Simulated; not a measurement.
# SnO (model cell, started as wurtzite): phonon inputs changed, part 2 of 2

Wanted: the effect of changed and faulty phonon settings on SnO (model cell, started as wurtzite).

DFT PBEsol, scalar-relativistic, plane waves, PAW.

So far. Step 2 (Modes at Γ): Before it was imposed, the acoustic sum rule was missed by 4.8e-5 eV/Å² and the charge sum rule by 0.0097 e. Small misses are needed for a sound result but don't prove that mesh and cutoff are converged. The lowest optical mode is real, 40.5 cm⁻¹.

The structure was built from a prototype and need not be the compound's stable phase.

## 3. Response at finite wavevector

Stability and thermal properties need the whole zone. Linear response on a 3×3×2 q mesh gives force constants as far as a supercell of that size would, and the tensors from the zone-centre run are typed in so that the long-range dipole term is interpolated apart.

File input.yaml:

```yaml
crystal:
  lattice:
    - [4.0871304594, 3.0745e-06, 0.0]
    - [-2.0435678923, 3.5395572692, 0.0]
    - [0.0, 0.0, 5.3898076816]
  atoms:
    - { symbol: Sn, position: [0.3333333333, 0.6666666667, -0.0163155363] }
    - { symbol: Sn, position: [0.6666666667, 0.3333333333, 0.4836844637] }
    - { symbol: O, position: [0.3333333333, 0.6666666667, 0.3913155363] }
    - { symbol: O, position: [0.6666666667, 0.3333333333, 0.8913155363] }
kpoints:
  mp_grid: { grid: [9, 9, 4] }
hamiltonian:
  xc: pbesol
scf:
  occupations: { method: fixed }
output:
  eigenvalues: true
phonons:
  method: dfpt
  qmesh: [3, 3, 2]
  temperatures: { t_max: 1000, t_step: 50 }
  qpath:
    path:
      - [[0.0, 0.0, 0.0], [0.5, 0.0, 0.0], [0.33333333, 0.33333333, 0.0], [0.0, 0.0, 0.0], [0.0, 0.0, 0.5], [0.5, 0.0, 0.5], [0.33333333, 0.33333333, 0.5], [0.0, 0.0, 0.5]]
      - [[0.5, 0.0, 0.5], [0.5, 0.0, 0.0]]
      - [[0.33333333, 0.33333333, 0.5], [0.33333333, 0.33333333, 0.0]]
    npoints: 10
  non_analytic_term:
    high_frequency_dielectric_tensor: [[11.383, 0.0, 0.0], [0.0, 11.383, 0.0], [0.0, 0.0, 11.5037]]
    born_effective_charges:
      - { species: Sn, tensor: [[2.3925, 0.0, 0.0], [0.0, 2.3925, 0.0], [0.0, 0.0, 3.1914]] }
      - { species: Sn, tensor: [[2.3925, 0.0, 0.0], [0.0, 2.3925, 0.0], [0.0, 0.0, 3.1914]] }
      - { species: O, tensor: [[-2.3925, 0.0, 0.0], [0.0, -2.3925, 0.0], [0.0, 0.0, -3.1914]] }
      - { species: O, tensor: [[-2.3925, 0.0, 0.0], [0.0, -2.3925, 0.0], [0.0, 0.0, -3.1914]] }
    source: "zone-centre run at this cell"
```

Started as:

```console
dft run input.yaml --threads 4 --pin off --max-ram 7168MiB --backend cpu --events-out ev --progress --plain --runs-dir out
```

Numbers of over 12 decimals in the logs are rounded to 6 here.

The program printed:

```text
Warning: phonons: the dynamical matrix that this run interpolates holds no multipole term above the dipole-dipole one, and a site of this crystal is no centre of inversion, so its interpolated transverse optical and acoustic branches and sound speeds can stay off near Gamma, and the density of states and the thermodynamics with them. What a run solves at a wave vector of phonons.qpoints, Gamma apart, where the deck admits one, is free of this, and under fd what a larger phonons.supercell samples
[...]
Crystal: 4 atoms, lattice volume = 77.972 Å³
Basis set: ecut = 420 eV, 1555 PW (Γ), exchange–correlation on 60×60×80 points (8 copies of the dense FFT grid, shifted against one another)
Bands: 24, of which v1, the nominal top of the filled ones, is band 20 counted from 1 (19 counted from 0)
Symmetry: 12 space group operations
k-points: 36 of 324 (time reversal used)
[...]
SCF iter   1: F=—  HF=-13019.702978 eV  |F-HF|=—  |Δ(HF+E_count)|=         —  Δρ=2.15e-2  dr2=3.60e-1  ethr=1.77e-3  ⟨swp⟩=5.0  Hψ=3394  notcnv=0  defer=69
[...]
SCF iter  10: F=-13019.632183 eV  HF=-13019.632183 eV  |F-HF|=1.82e-12  |Δ(HF+E_count)|=  8.00e-11  Δρ=6.03e-8  dr2=2.67e-12  ethr=1.00e-12  ⟨swp⟩=7.8  Hψ=5050  notcnv=0
SCF 1 converged in 10 iterations: F = -13019.632183 eV  dr2 = 2.67e-12
[...]
NSCF: frozen V_eff on 36 k-points
[...]
DFPT response loops at q = (0, 0, 0) (fractional): preconditioner auto → Resta (q_TF=auto, 2.441 Å⁻¹)  ε∞=7.3 (no band partly filled); β = 1.00, the filter's whole step (`scf.mixing.beta` (0.50) is not read by the response loops at its default; to damp them type it under 1.00, their step now; it binds the ground state too); Broyden in place of MSR1
[...]
SCF converged after 10 iterations
Free energy (F): -13019.632183 eV
[...]
Internal energy: -13019.632183 eV  (E = F + TS)
E sigma→0 (E₀):  -13019.632183 eV
Fermi energy:    8.443769 eV
[...]
--- Band table (eV; the first three rows and the last of 36) ---
  k-point 0: bands = [... 16 lower, 4.9177, 4.9548, 4.9548, 5.3138, 11.6651, 12.0545, 12.0545, 12.9614]
  k-point 1: bands = [... 16 lower, 4.8395, 4.8395, 5.5388, 5.8087, 11.3794, 12.0474, 12.0474, 12.6824]
  k-point 2: bands = [... 16 lower, 4.5459, 4.5459, 6.2620, 6.2620, 11.7097, 11.7097, 12.2322, 12.2322]
  k-point 35: bands = [... 16 lower, 4.7384, 4.7384, 8.4438, 8.4438, 9.7071, 9.7071, 10.8656, 10.8656]
--- Phonons (Γ-DFPT): 4 representative perturbations + reference (Σ response iterations 13) ---
  ASR residual: 1.455e-5 → 0.000e0 eV/Å²; symmetrization residual: 6.528e-6 eV/Å²
  ASR residual per site (eV/Å²): 1.45e-5 1.45e-5 1.23e-5 1.23e-5
[...]
--- Phonons (arbitrary-q DFPT): 6 irreducible q on the 3×3×2 mesh ---
  q = [0.0000, 0.0000, 0.0000] (star 1, of the zone-centre solve; hermiticity 7.66e-7, symmetrization 3.83e-7): -0.00 0.00 0.00 40.48 40.48 102.97 102.97 123.93 203.96 203.96 249.23 270.67
  q = [0.0000, 0.0000, -0.5000] (star 1, 4 solved perturbations in 412 linear systems a pass and spin channel, the states on 163 of 324 k-point pairs; hermiticity 1.10e-6, symmetrization 1.33e-6): 35.72 35.72 35.72 35.72 96.79 96.79 161.46 161.46 161.46 161.46 354.74 354.74
[...]
sum rule: each row above includes the acoustic sum rule's correction from the zone centre's row sums; it moved no ω² by more than (0.46 cm⁻¹)²
  mesh force constants: q→R imaginary residual 0.00e0; ASR residual 1.455e-5 → 0.000e0 eV/Å²; symmetrization residual 7.105e-15 eV/Å²
  interpolated dispersion: 94 rows × 12 modes
  density of states and harmonic sums: on the 18×18×12 q-mesh, interpolated from the force constants of a 3×3×2 supercell (with the dipole–dipole term of supplied tensors)
  largest difference from the sums on the solved wave vectors: F 5.38e-2 eV, S 6.79e-5 and C_V 1.67e-5 eV/K
  zero-point energy: 0.092269 eV/cell   skipped modes (ω ≤ 0): 587, of them read as no rigid motion or as one in doubt: 584 (2.336e0 modes/cell left out, lowest -286.64 cm⁻¹)   left out of the sums: 1.95e-1 of the cell's modes: C_V's classical limit lies that fraction below 3 k_B per atom; for a crystal, a wire or a layer, F and S can be off by more, and a phonons.interpolated_qmesh denser along its periods is the remedy for the sampling
```

It took 6.4 min on 4 threads of Arm Neoverse V2, shared host; peak memory 1.8 GiB; 25 min of CPU time.

This step gave:

- sum-rule residual before enforcement: 1.45e-5 eV/Å²
- lowest frequency on the path: -286.6 cm⁻¹
- highest frequency on the path or at a solved wavevector: 390.5 cm⁻¹
- lowest mode on the q mesh (acoustic modes at Γ apart): -286.6 cm⁻¹

Frequencies (cm⁻¹) solved at each irreducible wavevector; negative means imaginary. Frequencies by wavevector, by row:

```csv
q in reciprocal lattice units,star,mode 1,mode 2,mode 3,mode 4,mode 10,mode 11,mode 12
0 0 0,1,0,0,0,40.5,204,249.2,270.7
0 0 -0.5,1,35.7,35.7,35.7,35.7,161.5,354.7,354.7
0 0.3333 0,6,-203.6,-138.9,-44.3,39.5,225.3,244.3,264.8
0 0.3333 -0.5,6,-135.5,-135.5,63.1,63.1,160.3,337.6,337.6
0.3333 0.3333 0,2,-286.6,-158.6,-38.6,-38.6,188.7,261.5,261.5
0.3333 0.3333 -0.5,2,-231.1,-231.1,65.7,65.7,204.1,332.6,332.6
```

Symmetry leaves 6 wavevectors to solve. The lowest mode among them, the acoustic zeros apart, lies at q = (0.333, 0.333, 0) and is imaginary, 286.6i cm⁻¹, so the energy falls along it.

## 4. Test: finite displacements in the unit cell alone

The change under test: finite displacements in the unit cell alone. Against the base run the input also has no typed dielectric and Born tensors and a cap on SCF iterations.

input.yaml, the sections that differ from step 3:

```yaml
scf:
  occupations: { method: fixed }
  max_iter: 100
phonons:
  method: fd
# crystal, kpoints, hamiltonian, output: as in step 3
```

The program printed:

```text
Error: invalid value for `phonons.supercell`: required by the finite-displacement method on a deck with neither qmesh nor qpoints — the diagonal repeat sets the real-space truncation of the force constants; set supercell: [n1, n2, n3], or qmesh: [n1, n2, n3] to solve the wavevectors of that mesh each in its own smallest supercell, or method: dfpt for the supercell-free response
```

Wall time 0.02 s (4 threads); peak memory 0.039 GiB.

The input was rejected at the start.

The program's message: “Error: invalid value for `phonons.supercell`: required by the finite-displacement method on a deck with neither qmesh nor qpoints — the diagonal repeat sets the real-space truncation of the force cons …”

The fault put into the input: finite displacements without a supercell.

## 5. Test: SCF threshold 1e-07 eV

The change under test: SCF threshold 1e-07 eV. Left out, the threshold of a response run is 1e-10 eV or tighter, since second derivatives need a tighter ground state than energies do; the typed value is looser. Against the base run the input also has a 2×2×2 q mesh, its own field response in place of the typed tensors and a 10×10×4 k mesh.

input.yaml, the sections that differ from step 4:

```yaml
kpoints:
  mp_grid: { grid: [10, 10, 4] }
scf:
  occupations: { method: fixed }
  convergence: { dr2_threshold: 1.0e-07 }
phonons:
  method: dfpt
  dielectric: true
  rigid_motions: translations
  qmesh: [2, 2, 2]
  temperatures: { t_max: 1000, t_step: 50 }
  qpath:
    path:
      - [[0.0, 0.0, 0.0], [0.5, 0.0, 0.0], [0.33333333, 0.33333333, 0.0], [0.0, 0.0, 0.0], [0.0, 0.0, 0.5], [0.5, 0.0, 0.5], [0.33333333, 0.33333333, 0.5], [0.0, 0.0, 0.5]]
      - [[0.5, 0.0, 0.5], [0.5, 0.0, 0.0]]
      - [[0.33333333, 0.33333333, 0.5], [0.33333333, 0.33333333, 0.0]]
    npoints: 10
# crystal, hamiltonian, output: as in step 4
```

The program printed:

```text
[...]
Crystal: 4 atoms, lattice volume = 77.972 Å³
Basis set: ecut = 420 eV, 1555 PW (Γ), exchange–correlation on 60×60×80 points (8 copies of the dense FFT grid, shifted against one another)
Bands: 24, of which v1, the nominal top of the filled ones, is band 20 counted from 1 (19 counted from 0)
Symmetry: 12 space group operations
k-points: 117 of 400 (irreducible under 2 space group operations, time reversal used)
[...]
SCF iter   1: F=—  HF=-13019.702902 eV  |F-HF|=—  |Δ(HF+E_count)|=         —  Δρ=2.15e-2  dr2=3.60e-1  ethr=1.77e-3  ⟨swp⟩=5.0  Hψ=11009  notcnv=0  defer=232
[...]
SCF iter   8: F=-13019.632145 eV  HF=-13019.632145 eV  |F-HF|=1.11e-8  |Δ(HF+E_count)|=   2.35e-9  Δρ=3.69e-6  dr2=1.37e-8  ethr=2.50e-10  ⟨swp⟩=11.2  Hψ=21197  notcnv=0
SCF 1 converged in 8 iterations: F = -13019.632145 eV  dr2 = 1.37e-8
[...]
Bands: 21, of which v1, the nominal top of the filled ones, is band 20 counted from 1 (19 counted from 0)
k-points: 90
[...]
Eigensolver: Dense (90 Hₖ)
SCF iter   1: F=—  HF=-13019.627038 eV  |F-HF|=—  |Δ(HF+E_count)|=         —  Δρ=4.09e-4  dr2=4.26e-5  ethr=1.00e-1
[...]
SCF iter   5: F=-13019.627037 eV  HF=-13019.627037 eV  |F-HF|=1.06e-9  |Δ(HF+E_count)|=   5.12e-8  Δρ=3.14e-6  dr2=5.99e-9  ethr=3.82e-10
SCF 1 converged in 5 iterations: F = -13019.627037 eV  dr2 = 5.99e-9
[...]
SCF converged after 8 iterations
Free energy (F): -13019.632145 eV
[...]
Internal energy: -13019.632145 eV  (E = F + TS)
E sigma→0 (E₀):  -13019.632145 eV
Fermi energy:    8.356454 eV
[...]
--- Band table (eV; the first three rows and the last of 117) ---
  k-point 0: bands = [... 16 lower, 4.9176, 4.9547, 4.9547, 5.3138, 11.6651, 12.0545, 12.0545, 12.9614]
  k-point 1: bands = [... 16 lower, 4.8394, 4.8394, 5.5387, 5.8087, 11.3794, 12.0474, 12.0474, 12.6824]
  k-point 2: bands = [... 16 lower, 4.5458, 4.5458, 6.2620, 6.2620, 11.7097, 11.7097, 12.2322, 12.2322]
  k-point 116: bands = [... 16 lower, 4.1521, 4.4956, 7.3874, 8.1690, 9.9504, 10.3574, 11.7654, 12.0345]
[...]
ASR residual: 2.923e-3 → 0.000e0 eV/Å²; symmetrization residual: 1.333e-4 eV/Å²
  ASR residual per site (eV/Å²): 2.40e-3 2.40e-3 2.92e-3 2.92e-3
[...]
ε∞ (high-frequency dielectric tensor):
       11.372803    -0.000000     0.000000
       -0.000000    11.372803    -0.000000
        0.000000    -0.000000    11.321878
  ε⁰ (static dielectric tensor: ions relaxed, cell fixed):
       23.705005    -0.000000     0.000000
       -0.000000    23.705005    -0.000000
        0.000000    -0.000000    23.777301
  ε⁰ − ε∞ (ionic part):
       12.332202    -0.000000     0.000000
       -0.000000    12.332202    -0.000000
        0.000000    -0.000000    12.455423
[...]
Born effective charges Z* (e; rows j = field, columns β = displacement):
    site 0:
         2.39372   -0.00000    0.00000
        -0.00000    2.39372   -0.00000
         0.00000   -0.00000    3.19268
    site 1:
         2.39372   -0.00000    0.00000
        -0.00000    2.39372   -0.00000
         0.00000   -0.00000    3.19268
    site 2:
        -2.39372    0.00000   -0.00000
         0.00000   -2.39372    0.00000
        -0.00000    0.00000   -3.19268
    site 3:
        -2.39372    0.00000   -0.00000
         0.00000   -2.39372    0.00000
        -0.00000    0.00000   -3.19268
  Z* charge neutrality: 6.069e-3 e pre-enforcement
[...]
optical modes at Γ without the LO–TO term, one row a degenerate level:
      ω (cm⁻¹)  modes    IR ((D/Å)²/amu)
         40.50      2             0.0000
        103.00      2             0.0000
        123.97      1             0.0000
        203.95      2            37.5047
        249.26      1             0.0000
        270.67      1            33.3594
  optical modes at Γ + LO–TO along q̂ = [1.0000, 0.0000, 0.0000]:
      ω (cm⁻¹)  modes    IR ((D/Å)²/amu)
         40.50      2             0.0000
        103.00      2             0.0000
        123.97      1             0.0000
        203.95      1            18.7524
        249.26      1             0.0000
        270.67      1            33.3594
        294.44      1            18.7524
  optical modes at Γ + LO–TO along q̂ = [0.0000, 1.0000, 0.0000]:
      ω (cm⁻¹)  modes    IR ((D/Å)²/amu)
         40.50      2             0.0000
        103.00      2             0.0000
        123.97      1             0.0000
        203.95      1            18.7524
        249.26      1             0.0000
        270.67      1            33.3594
        294.44      1            18.7524
  optical modes at Γ + LO–TO along q̂ = [0.0000, 0.0000, 1.0000]:
      ω (cm⁻¹)  modes    IR ((D/Å)²/amu)
         40.50      2             0.0000
        103.00      2             0.0000
        123.97      1             0.0000
        203.95      2            37.5047
        249.26      1             0.0000
        392.25      1            33.3594
--- Phonons (arbitrary-q DFPT): 4 irreducible q on the 2×2×2 mesh ---
[...]
interpolated dispersion: 94 rows × 12 modes
[...]
```

Wall time 3.3 min (4 threads); peak memory 1.4 GiB; 13 min of CPU time.

This step gave:

```yaml
gap_on_the_k_mesh: 1.184 eV
sum_rule_residual_before_enforcement: 0.002923 eV/Å²
miss_of_the_charge_sum_rule: 0.006069 e
estimated_error_of_the_dielectric_tensor: 0.07047
estimated_error_of_the_born_charges: 0.05686 e
lowest_frequency_on_the_path: -242.1 cm⁻¹
highest_frequency_on_the_path_or_at_a_solved_wavevector: 392.2 cm⁻¹
lowest_optical_zone_centre_mode: 40.5 cm⁻¹
mean_high_frequency_dielectric_constant: 11.36
largest_born_charge_third_of_the_trace: 2.660 e
mean_static_dielectric_constant: 23.73
top_of_the_zone_centre_spectrum_with_the_field: 392.2 cm⁻¹
lowest_mode_on_the_q_mesh_acoustic_modes_at_gamma_apart: -242.1 cm⁻¹
```

Frequencies (cm⁻¹) solved at each irreducible wavevector; negative means imaginary. Frequencies by wavevector, by row:

```csv
q in reciprocal lattice units,star,mode 1,mode 2,mode 3,mode 4,mode 10,mode 11,mode 12
0 0 0,1,0,0,0,40.5,203.9,249.3,270.7
0 0 -0.5,1,35.7,35.7,35.7,35.7,161.5,354.8,354.8
0 -0.5 0,3,-242.1,-155.6,-82,47.7,205.9,243.4,255.1
0 -0.5 -0.5,3,-178.4,-178.4,64.3,64.3,159,336.8,336.8
```

Without the LO-TO term. Patterns of degenerate modes are one choice out of their space. Modes at Γ, with each element's share of the kinetic energy:

```csv
mode,frequency (cm⁻¹),symmetry,Sn %,O %
1,0.0,acoustic,88,12
2,0.0,acoustic,88,12
3,0.0,acoustic,88,12
4,40.5,E2,30,70
5,40.5,E2,30,70
6,103.0,E2,70,30
7,103.0,E2,70,30
8,124.0,B1,68,32
9,203.9,E1,12,88
10,203.9,E1,12,88
11,249.3,B1,32,68
12,270.7,A1,12,88
```

With SCF threshold 1e-07 eV the modes at Γ move by less than 0.1 cm⁻¹.

The log warns of the k mesh: “the force constants stand on the 10×10×4 k-mesh, whose period is 9.87 times the interband length at k = (0.3000, 0.3000, -0.5000), direct gap 1.336 eV, under 14: take them and everything formed from them as unconverged”.

## 6. Summary of results

```
highest optical mode at the zone centre (no LO-TO term), base                   : 271 cm⁻¹
lowest optical zone-centre mode, base                                           : 40.5 cm⁻¹
highest optical mode at the zone centre (no LO-TO term), SCF threshold 1e-07 eV : 271 cm⁻¹
lowest optical zone-centre mode, SCF threshold 1e-07 eV                         : 40.5 cm⁻¹
```

In words: With finite displacements in the unit cell alone the run was refused at the start: finite displacements without a supercell. With SCF threshold 1e-07 eV the modes at Γ move by less than 0.1 cm⁻¹. The base run itself has imaginary modes: it ran to its end, but the structure is not a minimum. With the field response the log warns that the k mesh is coarse for the force constants too, so the frequencies may not be converged. The program warns that the interpolation holds no quadrupole term, so branches close to Γ can be off in this crystal. Spin-orbit coupling is left out, which can matter for the heavy elements here. The starting cell was built on a prototype and not taken from a measurement, so the phase need not exist. These are harmonic frequencies at zero temperature: anharmonic shifts, linewidths and thermal expansion are left out.

[Logs are printed without paths, hosts, clocks, repeated set-up lines and the standing remarks that a program may print on its own settings, such as how far it seeks lower states.]

[Hosts, paths, dates, database ids (printed as entryN), source tags and the programs' standing remarks are cut or masked in the printed files.]
